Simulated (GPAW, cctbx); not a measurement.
# CdTe with a Cd vacancy: deformation density and structure factors from DFT

Question: by how much does bonding change the X-ray structure factors of CdTe with a Cd vacancy, and what does a routine refinement make of it?

The cell is our own: CdTe with a Cd vacancy, neutral, in a cell of 15 atoms, repeated periodically, so this is a dense ordered array of defects; cell and atoms are relaxed. All numbers below are calculated.

## 1. Relax the structure

The density hangs on the geometry, so cell and atoms are relaxed first, with the symmetry held. The cutoff is set higher than for the density because stress converges slowly with plane waves.

Settings: GPAW 26.7.0, PBE, 570 eV, 2×2×2 k-points, Fermi–Dirac width 0.1 eV, spin-polarised, BFGS to 0.04 eV/Å.

```console
$ OMP_NUM_THREADS=1 mpirun -n 8 gpaw python run.py > gpaw.log
```

```text
BFGS:    0      -36.810170        0.237825
BFGS:    1      -36.817442        0.225721
BFGS:    2      -36.918119        0.267757
BFGS:    3      -36.924069        0.262070
...
BFGS:    7      -37.044594        0.051302
BFGS:    8      -37.045226        0.045887
BFGS:    9      -37.045726        0.037230
cell  9.1850 9.1850 9.1850  60.00 60.00 60.00
volume 547.935 A^3, largest force 0.023 eV/A, largest stress 0.16 GPa
```

After 9 steps the volume has changed by -6.0 % and the energy by -0.236 eV; the largest stress left is 0.16 GPa. It took 6.8 min on 8 cores of Arm Neoverse V2 (shared host), peak memory 3.2 GiB.

Shortest distances after relaxation: Cd–Te 2.823 Å, Te–Te 4.235 Å, Cd–Cd 4.396 Å.

Relaxed structure: F-43m (no. 216), a = 12.9896 Å, b = 12.9896 Å, c = 12.9896 Å, α = 90.00°, β = 90.00°, γ = 90.00°.

| atom | mult. | x | y | z |
| --- | --- | --- | --- | --- |
| Te1 | 16 | 0.1153 | 0.8847 | 0.8847 |
| Te2 | 16 | 0.1260 | 0.1260 | 0.6260 |
| Cd1 | 24 | 1/4 | 3/4 | 0.9893 |
| Cd2 | 4 | 1/2 | 0 | 0 |

## 2. Density and charge transfer

X-rays see the whole electron density, so the PAW density is rebuilt with its core regions. Subtracting spherical free atoms from the same code cancels the cores and leaves the deformation density Δρ, the part due to bonding.

Settings: PBE, 450 eV, 3×3×3 k-points, Fermi–Dirac width 0.1 eV, spin-polarised; supercell of 15 atoms.

```console
$ OMP_NUM_THREADS=1 mpirun -n 8 gpaw python run.py > gpaw.log
```

```text
|iter:   1|       0s |  -38.302039 | -0.46 |       |  +0.7203|
|iter:   2|       3s |  -38.012975 | -1.98 | -1.23 |  +0.6913|
|iter:   3|       6s |  -37.093827 | -1.55 | -1.29 |  +0.4052|
...
|iter:   9|      25s |  -36.965940c| -6.40 | -3.49 |  +0.0163|
|iter:  10|      29s |  -36.965956c| -7.19 | -3.81 |  +0.0085|
|iter:  11|      31s |  -36.965953c| -7.44c| -4.28c|  +0.0048|
```

```text
grid (90, 90, 90)  electrons 752.000  moved by bonding 2.808 e
deformation density beyond 0.5 A of the nuclei: max 0.089, min -0.065 e/A^3
```

Deformation density in a plane through the shortest contact of the Cd atom at the origin, in 0.01 e/Å³ (clipped at ±99); x from -1.6 to 4.4 Å, y from 2.4 down to -2.4 Å:

```text
 -1   .   .  -2  -1  -1   0   0   0   0   0   0   0   0   0   0
  0  -2  -2   2   2   1   0   0   0   0   0   0   0   0   0   0
  1   2   6   7   4   1   0   0   0   0   0   0   0   0   0   0
  1   3   5   4   1  -1  -1   0   0   0  -1  -1   0   1   0   0
  0   1  -1  -5  -6  -6  -2   1   2   0  -2  -1   0   0   0   0
 -1  -2  -5   3   .   0  -5   3   5   2  -2   .  -2   0   0   0
 -1  -2  -4   .   .   .  -6   3   7   2   .   .   .  -1  -1  -1
 -1  -2  -5   0   .  -1  -5   3   5   2  -2   .  -1   0   0   0
  0  -1  -3  -6  -4  -5  -2   1   3   1   0   1   3   3   1   0
  0   0  -1  -2  -2  -2  -1   0   1   1   2   5   6   5   2   0
  0   0   0  -1  -1  -1  -1   0   0   1   2   3   3   1  -1  -1
  0   0   0   0   0   0   0   0   0   0   0  -1  -5  -5  -6  -3
  0   0   0   0   0   0   0   0   0  -1  -2  -5   2   .   3  -6
```

Atoms in or within 0.15 Å of the plane: Te (2.8, 0.0), Cd (0.0, 0.0) Å. Dots mark points within about 0.45 Å of a nucleus; large values next to them are atomic features.

Along the shortest contact from the Cd atom at the map's origin, Cd–Te at 2.84 Å, Δρ is +0.06 e/Å³ at the midpoint and highest, +0.07, 1.62 Å from Cd (points within 0.5 Å of a nucleus left out): a modest build-up. At the midpoints of other shortest contacts it is +0.06 (Te–Cd, 2.82 Å) e/Å³. Point values carry grid noise of about 0.01 e/Å³. The moments given at the start die out. The run needed 11 iterations, 48 s.

Voronoi charges that stand out: Cd15 +0.190, Te4 -0.198, Te6 -0.198, Te7 -0.198, Te8 -0.198, Te1 -0.162 e; medians by element: Te -0.180, Cd +0.209 e.

## 3. Structure factors

The Fourier components of Δρ, added to those of the free atoms, give the static X-ray structure factors; the Mott–Bethe relation turns them into the Fourier components V of the potential that fast electrons feel.

```text
static structure factors of the conventional cell: F in electrons, V (Mott-Bethe) in volts
   h  k  l      d  |F| table  |F| free   |F| DFT   change   |V| free  |V| DFT  change %
   1  1  1  7.4995   128.073   128.204   127.775   -0.430     0.465    0.515     10.8
   0  2  0  6.4948   100.829   100.967   100.546   -0.422     0.344    0.382     10.8
   0  2  2  4.5925   159.345   159.485   158.882   -0.604     0.574    0.601      4.6
   1  3  1  3.9165   147.953   148.040   147.539   -0.501     0.510    0.526      3.2
   2  2  2  3.7498  1881.404  1882.424  1883.677    1.253     6.958    6.917     -0.6
   0  4  0  3.2474   249.962   250.935   254.765    3.830     1.275    1.190     -6.6
   1  3  3  2.9800   253.026   253.009   252.586   -0.423     0.844    0.852      0.9
   0  4  2  2.9046   226.710   226.682   226.379   -0.303     0.751    0.756      0.7
   2  4  2  2.6515   225.797   225.751   225.266   -0.485     0.728    0.735      1.0
   3  3  3  2.4998   339.815   339.684   338.902   -0.782     1.067    1.077      1.0
   1  5  1  2.4998   366.905   366.768   366.371   -0.397     1.152    1.157      0.5
   0  4  4  2.2963  2297.814  2297.150  2294.609   -2.541     6.988    7.016      0.4
   1  5  3  2.1956   130.303   130.076   129.860   -0.216     0.378    0.380      0.6
   2  4  4  2.1649    75.039    74.844    74.529   -0.314     0.213    0.216      1.5
```

The largest X-ray change is +3.83 e on 040, 1.5 % of |F|. For electrons V goes as (Z − F)/g², so a change of F counts against Z − F, which is small at low angle and wherever the atoms' terms cancel: |V| of 111 moves by +10.8 % (0.47 to 0.52 V) against -0.3 % in |F|. The last three rows still change by up to 2.54 e; the table stops while the angles are still low. The tabulated Hartree–Fock atoms differ from the free DFT atoms by up to 1.02 e, so the choice of reference atom matters too.

## 4. Refining ordinary atoms against data with bonding

Routine crystallography fits spherical atoms. To see the bias, intensities are simulated from tabulated atoms plus the DFT change ΔF, so that bonding alone can misfit (18196 reflections of the full sphere, merged to the counts below, to 0.5 Å, 1.5 % proportional noise plus counting noise, assumed isotropic U as listed, Δρ smeared by the mean U) and refined with cctbx over different ranges.

```csv
range,data,R1,GooF,U Te1 (true 0.0072),U Te2 (true 0.0072),U Cd1 (true 0.0074),U Cd2 (true 0.0074),largest shift (Å),"Δρ max, min (e/Å³)"
all data,955,0.0051,0.99,0.0072,0.0072,0.0074,0.0075,0.0001,"0.26, -0.40"
"low resolution, d > 0.84",233,0.0043,0.98,0.0073,0.0073,0.0074,0.0075,0.0003,"0.14, -0.26"
"high order, d < 0.75",634,0.0057,1.00,0.0072,0.0072,0.0074,0.0075,0.0002,"0.24, -0.28"
"occupancies free, d > 0.7",386,0.0044,0.96,0.0072,0.0072,0.0074,0.0076,0.0003,"0.18, -0.32"
```

With all data GooF is 0.99, so at this noise the bonding hardly shows; the top residual peak, near noise level, lies 1.11 Å from Cd and 2.10 Å from Te. No U is off by more than 3 s.u. at low resolution. With Te1 held at 1 and the scale free, the other occupancies refine to Te2 1.001(0.001), Cd1 1.001(0.001) and Cd2 1.002(0.002), within three s.u. of full.

## 5. Answer

Bonding moves 2.81 e in the primitive cell of CdTe with a Cd vacancy and changes the structure factors of the conventional cell in the table above by at most 3.83 e (040, 1.5 %). The shortest bond, Cd–Te, has Δρ = +0.06 e/Å³ at its midpoint. With all data GooF is 0.99, so at this noise the bonding hardly shows. Limits: static density, frozen cores, no spin–orbit coupling; a small neutral cell, so defects interact.

[Outputs are excerpts: Python notices, other lines and further rows are left out; steps that failed or that the build refused (PBEsol, TPSS) are not shown.]

[Logs are printed without paths, hosts, clocks, repeated set-up lines and the standing remarks that a program may print on its own settings, such as how far it seeks lower states.]
